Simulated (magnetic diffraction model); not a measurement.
# Which magnetic order? Yb2CdFeS5

Space group Immm (no. 71), a = 4.2770 Å, b = 6.7480 Å, c = 12.7320 Å.

| site | atom | x | y | z |
| --- | --- | --- | --- | --- |
| 4j | Yb | 1/2 | 0 | 0.7976 |
| 2c | Cd | 1/2 | 1/2 | 0 |
| 2a | Fe | 0 | 0 | 0 |
| 2b | S | 1/2 | 0 | 0 |
| 8l | S | 0 | 0.2324 | 0.8461 |

The compound is invented for this exercise: a known structure type with other elements, its cell scaled to their sizes and not relaxed.

Only Yb and Fe are taken to order (form factors of Yb3+ and Fe3+); orders and moment sizes are assumed, and not adapted to the symmetry. Radiation: neutrons of λ = 2.41 Å (absorption by Cd left out), 8° to 75°; isotropic B of 0.18 Å² (Yb), 0.17 Å² (Cd), 0.2 Å² (Fe) and 0.27 Å² (S). Simulated constant-wavelength pattern: nuclear and magnetic terms add, the magnetic one as |2.695 fm × Σ f S⊥ exp(2πi Q·r) exp(−B s²)|², summed over all Q at one angle with the factor 1/(sin²θ cos θ). For collinear order S is the moment m, which repeats by lattice and centring translations R with the sign exp(−2πi k·R). Free-ion form factors, Sears's scattering lengths of 1992, no absorption; a label names one of the reflections at its angle. The strongest nuclear line in the range is 100, and lines under 0.2 are left out.

Above the ordering temperature:

```csv
2θ (°),index,I
21.82,(0 0 2),5.4
23.32,(0 1 1),41.0
38.97,(1 1 0),9.6
39.20,(0 1 3),11.3
41.85,(0 2 0),27.4
44.49,(0 0 4),8.1
45.10,(1 1 2),100.0
47.16,(1 0 3),4.8
55.37,(1 2 1),10.0
60.77,(0 1 5),32.1
62.73,(0 2 4),34.8
64.86,(1 2 3),56.7
65.91,(0 3 1),4.3
66.83,(1 0 5),12.5
68.59,(2 0 0),36.6
69.20,(0 0 6),13.6
72.94,(2 0 2),1.3
73.54,(2 1 1),11.2
74.50,(1 3 0),6.7
74.65,(0 3 3),1.6
```

Below it (cell unchanged):

```tsv
2θ (°)	I
21.82	25.8
23.32	107.3
34.58	3.0
38.97	11.3
39.20	24.1
41.85	29.9
44.49	16.2
45.10	107.8
47.16	9.1
47.68	7.4
55.37	23.3
60.60	11.5
60.77	34.0
62.73	42.5
64.86	62.6
65.91	11.5
66.83	13.6
68.59	36.6
69.20	16.9
72.94	1.6
73.54	12.5
74.50	7.5
74.65	4.6
```

**Question.** Find the propagation vector, then choose among these models:
A. collinear moments along [111], 3.3 μB on Yb and 4.15 μB on Fe; signs + at (1/2, 0, 0.7976), − at (0, 1/2, 0.7024), − at (0, 0, 0)
B. collinear moments along [100], 3.3 μB on Yb and 4.15 μB on Fe; signs + at (1/2, 0, 0.7976), − at (0, 1/2, 0.7024), − at (0, 0, 0)
C. collinear moments along [100], 3.3 μB on Yb and 4.15 μB on Fe; signs + at (1/2, 0, 0.7976), − at (0, 1/2, 0.7024), + at (0, 0, 0)
D. collinear moments along [111], 3.3 μB on Yb and 4.15 μB on Fe; signs + at (1/2, 0, 0.7976), − at (0, 1/2, 0.7024), + at (0, 0, 0)

No line moves, and magnetic intensity falls on nuclear lines such as the one at 23.32°; new lines at (0 2 2) have whole indices that obey the lattice centring, at places with no nuclear intensity to speak of, so the magnetic cell equals the chemical primitive cell: k = 0.

Magnetic intensity, observed (below minus above) and for each model:

| 2θ (°) | index | observed | A | B | C | D |
| --- | --- | --- | --- | --- | --- | --- |
| 21.82 | (0 0 2) | 20.4 | 5.8 | 20.4 | 20.4 | 5.8 |
| 23.32 | (0 1 1) | 66.3 | 45.5 | 66.3 | 66.3 | 45.5 |
| 34.58 | (1 0 1) | 3.0 | 24.9 | 3.0 | 3.0 | 24.9 |
| 39.20 | (0 1 3) | 12.8 | 5.5 | 12.8 | 12.8 | 5.5 |
| 44.49 | (0 0 4) | 8.1 | 2.3 | 8.1 | 8.1 | 2.3 |
| 45.10 | (1 1 2) | 7.8 | 12.4 | 7.8 | 7.8 | 12.4 |
| 55.37 | (1 2 1) | 13.3 | 17.3 | 13.3 | 13.3 | 17.3 |
| 73.54 | (2 1 1) | 1.3 | 10.2 | 1.3 | 1.3 | 10.2 |

Models B and C match alike on every line, so these data can't choose among them (such ties are often domains of one structure).

The structure used: k = (0 0 0), collinear moments along [100], 3.3 μB on Yb and 4.15 μB on Fe; signs + at (1/2, 0, 0.7976), − at (0, 1/2, 0.7024), − at (0, 0, 0).

[Logs are printed without paths, hosts, clocks, repeated set-up lines and the standing remarks that a program may print on its own settings, such as how far it seeks lower states.]
